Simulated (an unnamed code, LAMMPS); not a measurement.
# A ladder of settings on glassy 67P2O5-33MgO (mol %) (80 atoms), part 3 of 3

Aim: see how far forces, energy, pressure and gap of glassy 67P2O5-33MgO (mol %) (80 atoms) move when the settings change, and what each change costs. A setting counts as converged where the r.m.s. difference of forces stays under 1 % of the r.m.s. force.

unnamed code; Kohn-Sham DFT, PBE, PAW (set soft_2), plane waves.

The cell: 20 P, 5 Mg and 55 O. The quench rate of 25 K/ps is many orders above laboratory rates. The starting topology of bonds comes from the classical model. Sampling is at Γ alone, for a cell whose shortest periodic width is 11 Å.

So far. Step 9 (Accuracy high): Forces differ from the reference by 0.015 meV/Å r.m.s., 9.0e-4 % of their size, well within a tolerance of 1 %. Step 10 (Another setting: crystal.symmetry.detect = false): Forces differ from the reference by 0 meV/Å r.m.s., 0 % of their size.

**12. What the reference run shows**

With the settings judged, the reference run is read for its physics.

Neighbours are counted within 2.11 Å (O-P), 2.58 Å (O-Mg).

Length of the force by element and coordination:

| element | coordination | atoms | mean length of the force (eV/Å) | spread | least | most |
| --- | --- | --- | --- | --- | --- | --- |
| Mg | all | 5 | 1.04 | 0.234 | 0.753 | 1.29 |
| Mg | 3 | 1 | 1.14 | 0 | 1.14 | 1.14 |
| Mg | 4 | 4 | 1.01 | 0.254 | 0.753 | 1.29 |
| O | all | 55 | 1.97 | 1.20 | 0.269 | 6.15 |
| O | 1 | 10 | 1.37 | 0.914 | 0.269 | 3.04 |
| O | 2 | 44 | 2.10 | 1.23 | 0.613 | 6.15 |
| O | 3 | 1 | 2.05 | 0 | 2.05 | 2.05 |
| P | all | 20 | 4.36 | 1.33 | 1.83 | 6.86 |
| P | 4 | 18 | 4.35 | 1.37 | 1.83 | 6.86 |
| P | 5 | 2 | 4.41 | 0.849 | 3.56 | 5.25 |

States in the cell by windows of 1 eV, zero at the Fermi level; the larger projections on atomic orbitals stand beside the total:

| from (eV) | to (eV) | total | O p | P p | O s |
| --- | --- | --- | --- | --- | --- |
| -10 | -9 | 6.6 | 4.5 | 1.5 | 0.3 |
| -9 | -8 | 9.2 | 7.3 | 0.7 | 0.7 |
| -8 | -7 | 16.8 | 12.8 | 1.5 | 1.5 |
| -7 | -6 | 35.2 | 28.5 | 2.6 | 2.6 |
| -6 | -5 | 40.6 | 34.5 | 2.4 | 2.2 |
| -5 | -4 | 36.1 | 31.6 | 1.8 | 1.6 |
| -4 | -3 | 35.6 | 32.2 | 1.3 | 1.1 |
| -3 | -2 | 46.7 | 43.0 | 1.7 | 0.7 |
| -2 | -1 | 28.0 | 26.2 | 0.9 | 0.2 |
| -1 | 0 | 28.6 | 27.4 | 0.5 | 0.1 |
| 0 | 1 | 1.2 | 1.2 | 0.0 | 0.0 |
| 1 | 2 | 2.0 | 0.3 | 0.3 | 0.5 |
| 2 | 3 | 2.6 | 0.5 | 0.5 | 0.5 |
| 3 | 4 | 7.5 | 1.3 | 2.2 | 1.3 |
| 4 | 5 | 10.0 | 1.4 | 3.2 | 1.5 |

The curve was stored every 0.10 eV, coarse against its broadening of 0.08 eV, so these counts are rough.

With fixed occupations the program's Fermi level is the highest filled level; weight inside the gap is the broadening of levels at its edges.

Between -26 and -10 eV lie 153 more states.

The stored curve holds about 438 of the 480 electrons; the rest, give or take the few that broadening carries across the Fermi level, lie in deeper levels below its range.

The levels nearest the highest filled one (over half full), pooled over k-points and spins:

| level less the highest filled one (eV) | occupation |
| --- | --- |
| -0.460 | 2 |
| -0.425 | 2 |
| -0.319 | 2 |
| -0.251 | 2 |
| -0.0847 | 2 |
| 0 | 2 |
| 1.72 | 0 |
| 2.43 | 0 |
| 3.03 | 0 |
| 3.45 | 0 |
| 3.58 | 0 |
| 3.86 | 0 |

Electrostatic potential energy in the ab plane at fractional z = 0.822, with atoms of P and Mg and O within 0.2 Å of it. With pseudopotentials it is smooth inside the atoms' cores, unlike the true potential.

Values in eV, 13 rows by 16 columns, each cell a mean:
```
-16 -18  -1   7   9  10  10  10  10   8   4 -21 -40  -7 -18 -39
  8   5  -4   5  10  10  10  10  10   8   3 -18 -34  -5   3   0
  8  -7 -42 -12   9  10  10   9   9   7   5   1   3   6   8   9
  0 -24 -34  -2   8   9  10   9   7  -5 -21 -11   4   8   8   6
-18 -46 -49 -13   3   8   9   8   5 -25 -52 -34  -1   5   5  -5
-15  -8  -9  -8  -2   7   8   8   7  -3 -18 -16 -19  -3  -5 -12
  4   5   6   7   8   8   6   5   5   6   6   4   0  -8 -18  -4
  4   7   8   9   9   8   4  -2   0   6   8   8   6  -3 -38 -24
  3   7   8   9   9   8   5   2   4   8   9   9   7   2 -20 -13
  1   7   8   9   9   9   9   8   9  10  10   9   8   5   0  -3
-33   0   7   8  10  10  10  10  10  10  10   9   9   7   5 -17
-28 -22  -2   7   9   0  -8   9  11  10  10   9   9   8   8  -4
-44 -52 -16   6   9   7   3  10  10  10   8   5   3   6   4  -8
```
Columns run along a (10.5 Å; values clipped at the 3rd and 97th percentile), rows up along b (10.5 Å). Atoms in or near the plane, at fractional coordinates: P at (0.12, 0.66), P at (0.06, 0.03), P at (0.65, 0.65), Mg at (0.76, 0.92), O at (0.92, 0.39), O at (0.95, 0.95), O at (0.15, 0.80).

Valence density in the ab plane at fractional z = 0.822, with atoms of P and Mg and O within 0.2 Å of it. It is the smooth field of the valence electrons, not physical close to the nuclei.

Values in units of 1e0 e/Å³, 13 rows by 16 columns, each cell a mean:
```
1.2 0.4 0.2 0.0 0.0 0.0 0.0 0.0 0.0 0.0 0.1 2.8 9.7 0.6 2.4 4.9
0.2 0.4 1.1 0.4 0.0 0.0 0.1 0.1 0.0 0.0 0.0 2.1 7.1 0.4 0.5 0.9
0.1 1.3 5.4 1.9 0.1 0.0 0.1 0.2 0.1 0.1 0.2 0.6 0.4 0.1 0.0 0.0
0.2 0.8 1.5 0.6 0.1 0.0 0.0 0.1 0.1 0.3 0.6 1.0 0.5 0.1 0.0 0.1
1.5 0.6 0.4 0.9 0.5 0.1 0.0 0.0 0.1 0.5 0.3 0.7 0.5 0.1 0.1 1.0
1.6 0.5 0.4 1.2 0.9 0.1 0.0 0.1 0.2 0.5 0.5 1.2 1.9 0.5 0.3 1.4
0.2 0.0 0.1 0.1 0.1 0.1 0.2 0.2 0.1 0.1 0.1 0.3 0.5 0.4 0.7 0.5
0.2 0.0 0.0 0.0 0.0 0.1 0.2 0.2 0.1 0.0 0.0 0.0 0.1 0.7 4.2 2.7
0.1 0.0 0.0 0.0 0.0 0.0 0.0 0.0 0.0 0.0 0.0 0.0 0.0 0.3 2.2 1.5
0.5 0.1 0.0 0.0 0.0 0.0 0.0 0.0 0.0 0.0 0.0 0.0 0.0 0.1 0.2 0.4
4.0 0.6 0.0 0.0 0.0 0.1 0.2 0.1 0.0 0.0 0.0 0.0 0.0 0.0 0.2 2.2
1.9 0.6 0.2 0.0 0.1 0.9 1.6 0.3 0.0 0.0 0.2 0.2 0.1 0.0 0.1 0.9
0.7 0.3 0.4 0.1 0.1 0.5 0.7 0.2 0.0 0.0 0.2 0.3 0.1 0.1 0.5 1.1
```
Columns run along a (10.5 Å), rows up along b (10.5 Å). Atoms in or near the plane, at fractional coordinates: P at (0.12, 0.66), P at (0.06, 0.03), P at (0.65, 0.65), Mg at (0.76, 0.92), O at (0.92, 0.39), O at (0.95, 0.95), O at (0.15, 0.80).

**13. Distances and neighbours**

Bonds and neighbours are counted at the geometry of the runs.

Density 2.32 g/cm³, 14.53 Å³ an atom.

Pair distribution functions g(r), in bins of 0.2 Å:

| r (Å) | total | O-O | O-P | O-Mg | P-P | P-Mg | Mg-Mg |
| --- | --- | --- | --- | --- | --- | --- | --- |
| 1.40 | 1.00 | 0.00 | 2.91 | 0.00 | 0.00 | 0.00 | 0.00 |
| 1.60 | 3.73 | 0.00 | 10.88 | 0.00 | 0.00 | 0.00 | 0.00 |
| 1.80 | 0.23 | 0.00 | 0.56 | 0.48 | 0.00 | 0.00 | 0.00 |
| 2.00 | 0.62 | 0.00 | 0.00 | 7.21 | 0.00 | 0.00 | 0.00 |
| 2.20 | 0.11 | 0.18 | 0.00 | 0.34 | 0.00 | 0.00 | 0.00 |
| 2.40 | 1.44 | 3.06 | 0.00 | 0.00 | 0.00 | 0.00 | 0.00 |
| 2.60 | 1.30 | 2.66 | 0.12 | 0.00 | 0.00 | 0.00 | 0.00 |
| 2.80 | 0.39 | 0.70 | 0.10 | 0.21 | 0.00 | 0.00 | 0.00 |
| 3.00 | 0.60 | 0.71 | 0.09 | 0.00 | 3.45 | 0.49 | 0.00 |
| 3.20 | 0.66 | 0.66 | 0.24 | 0.34 | 2.77 | 2.19 | 0.00 |
| 3.40 | 0.81 | 0.82 | 0.58 | 0.57 | 0.21 | 5.22 | 0.00 |
| 3.60 | 1.00 | 0.90 | 1.35 | 1.03 | 0.00 | 0.37 | 2.98 |
| 3.80 | 1.22 | 0.72 | 2.12 | 1.52 | 0.32 | 0.00 | 0.00 |
| 4.00 | 1.21 | 0.72 | 2.02 | 1.57 | 0.44 | 0.29 | 0.00 |
| 4.20 | 1.11 | 0.91 | 1.39 | 1.62 | 0.79 | 0.51 | 0.00 |
| 4.40 | 1.00 | 0.93 | 0.85 | 1.90 | 0.82 | 1.67 | 0.00 |
| 4.60 | 1.03 | 1.07 | 0.80 | 0.97 | 1.62 | 1.95 | 0.00 |
| 4.80 | 1.21 | 1.48 | 0.87 | 0.89 | 1.19 | 1.61 | 3.17 |
| 5.00 | 0.95 | 1.17 | 0.64 | 0.54 | 1.67 | 1.11 | 0.00 |
| 5.20 | 1.00 | 1.08 | 0.84 | 1.00 | 1.10 | 1.20 | 1.33 |

Bonds by pair of elements; cutoffs follow the first minimum of g(r), held within bounds set by covalent radii, and pairs that aren't listed don't count as bonded:

| pair A-B | cutoff (Å) | bonds | mean length (Å) | spread (Å) | shortest (Å) | B about A | A about B |
| --- | --- | --- | --- | --- | --- | --- | --- |
| O-P | 2.11 | 82 | 1.56 | 0.06 | 1.44 | 1.49 | 4.1 |
| O-Mg | 2.58 | 19 | 2.00 | 0.07 | 1.89 | 0.345 | 3.8 |

How many atoms have how many bonded neighbours:

| element | mean | 1 | 2 | 3 | 4 | 5 |
| --- | --- | --- | --- | --- | --- | --- |
| Mg | 3.8 | 0 | 0 | 1 | 4 | 0 |
| O | 1.84 | 10 | 44 | 1 | 0 | 0 |
| P | 4.1 | 0 | 0 | 0 | 18 | 2 |

Bond angles, per cent of each kind in bins of 5°:

| angle (°) | O-P-O | P-O-P | O-Mg-O | Mg-O-P |
| --- | --- | --- | --- | --- |
| 80–85 | 0.8 | 0.0 | 0.0 | 0.0 |
| 85–90 | 3.1 | 0.0 | 7.4 | 0.0 |
| 90–95 | 3.9 | 0.0 | 3.7 | 0.0 |
| 95–100 | 3.1 | 0.0 | 7.4 | 0.0 |
| 100–105 | 21.1 | 0.0 | 14.8 | 0.0 |
| 105–110 | 31.2 | 0.0 | 22.2 | 0.0 |
| 110–115 | 15.6 | 0.0 | 7.4 | 0.0 |
| 115–120 | 14.1 | 0.0 | 14.8 | 5.3 |
| 120–125 | 3.9 | 0.0 | 7.4 | 0.0 |
| 125–130 | 0.8 | 0.0 | 7.4 | 10.5 |
| 130–135 | 0.0 | 0.0 | 7.4 | 0.0 |
| 135–140 | 0.0 | 0.0 | 0.0 | 15.8 |
| 140–145 | 0.0 | 0.0 | 0.0 | 15.8 |
| 145–150 | 0.0 | 3.7 | 0.0 | 10.5 |
| 150–155 | 0.0 | 11.1 | 0.0 | 21.1 |
| 155–160 | 0.0 | 22.2 | 0.0 | 5.3 |
| 160–165 | 1.6 | 33.3 | 0.0 | 0.0 |
| 165–170 | 0.0 | 14.8 | 0.0 | 10.5 |
| 170–175 | 0.0 | 11.1 | 0.0 | 0.0 |
| 175–180 | 0.8 | 3.7 | 0.0 | 5.3 |

Bond angles (no mean is given where the spread exceeds 20°):

| angle | count | mean (°) | spread (°) |
| --- | --- | --- | --- |
| O-P-O | 128 | 109 | 12 |
| P-O-P | 27 | 162 | 7.2 |
| O-Mg-O | 27 | 110 | 11.9 |
| Mg-O-P | 19 | 147 | 14.4 |
| Mg-O-Mg | 1 | 112 | 0 |

Oxygen atoms by the number of network formers (Si, P, Ge, B, Al, As, Ga) bound to them:

| network formers bound to O | O atoms | per cent |
| --- | --- | --- |
| 0 | 0 | 0 |
| 1 | 28 | 50.9 |
| 2 | 27 | 49.1 |

Network units: each former by its oxygen neighbours and how many of them bridge to another former:

| former | O neighbours | bridging O | atoms |
| --- | --- | --- | --- |
| P | 4 | 1 | 2 |
| P | 4 | 2 | 5 |
| P | 4 | 3 | 10 |
| P | 4 | 4 | 1 |
| P | 5 | 4 | 2 |

Bond length by coordination (bonds to H left out):

| element | coordination | atoms | mean bond length (Å) |
| --- | --- | --- | --- |
| Mg | 3 | 1 | 1.94 |
| Mg | 4 | 4 | 2.01 |
| O | 1 | 10 | 1.49 |
| O | 2 | 44 | 1.65 |
| O | 3 | 1 | 1.93 |
| P | 4 | 18 | 1.54 |
| P | 5 | 2 | 1.66 |

Rings of the network by King's shortest-path rule, up to 12 atoms, one path for each pair of neighbours; H, halogens, alkali and alkaline-earth atoms are left out, and the last column divides by all other atoms, bonded or not:

| ring size (atoms) | rings | per network atom |
| --- | --- | --- |
| 12 | 2 | 0.027 |

First main peaks of g(r), for some of the pairs, lie near 2.5 Å (O-O), 1.5 Å (O-P), 2.0 Å (O-Mg), 3.1 Å (P-P) and 3.4 Å (P-Mg). Counting bonds as in the table, 80 % of Mg atoms have 4, 80 % of O atoms have 2 and 90 % of P atoms have 4 bonded neighbours. The O-P-O angle averages 109° with a spread of 12°. 49 % of the oxygens bridge two formers (P) and 51 % are non-bridging. The commonest P unit has 4 oxygens, 3 of them shared with other formers (10 of 20 atoms). All rings counted have 12 atoms.

The surroundings of O52, which has 3 bonded neighbours where the commonest count for O is 2, nearest first, numbered as they follow in the input and with coordinates relative to it.

| atom | x | y | z | distance (Å) | bonds | Fx | Fy | Fz (eV/Å) |
| --- | --- | --- | --- | --- | --- | --- | --- | --- |
| O52 | 0.00 | 0.00 | 0.00 | 0.00 | 3 | -1.06 | -0.11 | -1.76 |
| P20 | 0.59 | -0.34 | 1.39 | 1.55 | 4 | 1.86 | -1.45 | 2.34 |
| Mg24 | 0.04 | 1.78 | -0.97 | 2.02 | 4 | -0.66 | 0.81 | 0.76 |
| Mg23 | -1.50 | -1.37 | -0.85 | 2.20 | 4 | 0.10 | -0.73 | -0.14 |
| O49 | 1.96 | 0.51 | 1.45 | 2.49 | 2 | 0.02 | 1.58 | -0.24 |
| O30 | 0.97 | -1.81 | 1.58 | 2.59 | 1 | 0.21 | 0.19 | -1.26 |
| O43 | -0.27 | 0.07 | 2.58 | 2.60 | 2 | -0.88 | 0.69 | 0.59 |
| O46 | -0.77 | 2.69 | 0.73 | 2.89 | 2 | 1.46 | -2.46 | -2.29 |
| O35 | -2.30 | -1.58 | 0.96 | 2.95 | 2 | -0.50 | -0.67 | 0.53 |
| O27 | -0.51 | -2.94 | -1.47 | 3.33 | 2 | 0.18 | -0.58 | 0.14 |
| O48 | 1.78 | 2.67 | -1.13 | 3.41 | 2 | 0.61 | 0.14 | -0.10 |

The column of bonds counts only the pairs O-P within 2.11 Å, O-Mg within 2.58 Å; other neighbours, such as metal atoms beside each other in a compound, aren't counted, and periodic images can show an atom twice.

**14. What came out**

```
free energy per atom                             : -699.5039 eV/atom
pressure                                         : 0.3107 GPa
r.m.s. force component                           : 1.723 eV/Å
gap (highest filled to lowest empty level) : 1.725 eV
wall time of the 8 DFT runs                      : 2.4 min
```

In words: Tightening the reference moves its forces by 9.0e-4 % with the preset high at the same cutoff, within the tolerance. No finished run tests a higher cutoff or a denser k-mesh on its own, so convergence there is open. Of the other numerical variants, crystal.symmetry.detect = false (0 %) and cutoff 350 eV (0.44 %) stay within 1 % of the reference; cutoff 250 eV (16 %) lies over 1 %. Among the changes of functional, dispersion, potentials or spin set against this reference, functional revPBE moves the forces most, by 53 meV/Å r.m.s. (3.1 %).

Between filled and empty levels lie 1.72 eV (at Γ alone); a semilocal functional tends to put such gaps too low. In a disordered cell it changes from sample to sample, and tail or defect levels can set it. Counting bonds as in the table, 80 % of Mg atoms have 4, 80 % of O atoms have 2 and 90 % of P atoms have 4 bonded neighbours. 49 % of the oxygens bridge two formers (P) and 51 % are non-bridging.

What to keep in mind: The force components of 1.7 eV/Å r.m.s. come partly from thermal motion and partly from the difference between the classical potential and DFT. The pressure of a single frame lacks the kinetic term.

Wall times in the study that this comes from, which may hold more runs than are used here (MgP4O11, 80 atoms), on shared hosts:

| program | run | level | k-mesh | cutoff | hardware | runs | wall time |
| --- | --- | --- | --- | --- | --- | --- | --- |
| unnamed code | SCF and DOS | PBE | 1×1×1 | 420 eV | 4 threads of AMD EPYC 7R43 (Zen 3) | 3 | 19 to 24 s each |
| unnamed code | SCF and DOS | PBE | 1×1×1 | 350 eV | 4 threads of AMD EPYC 7R43 (Zen 3) | 1 | 14 s |
| unnamed code | SCF and DOS | PBE+D3(BJ) | 1×1×1 | 420 eV | 4 threads of AMD EPYC 7R43 (Zen 3) | 1 | 18 s |
| unnamed code | SCF and DOS | BLYP | 1×1×1 | 420 eV | 4 threads of AMD EPYC 7R43 (Zen 3) | 1 | 18 s |
| unnamed code | SCF and DOS (altered settings) | PBE | 1×1×1 | 250 eV | 4 threads of AMD EPYC 7R43 (Zen 3) | 1 | 11 s |
| unnamed code | SCF and DOS | revPBE | 1×1×1 | 420 eV | 4 threads of AMD EPYC 7R43 (Zen 3) | 1 | 18 s |

[Logs are printed without paths, hosts, clocks, repeated set-up lines and the standing remarks that a program may print on its own settings, such as how far it seeks lower states.]

[Hosts, paths, dates, database ids (printed as entryN), source tags and the programs' standing remarks are cut or masked in the printed files.]
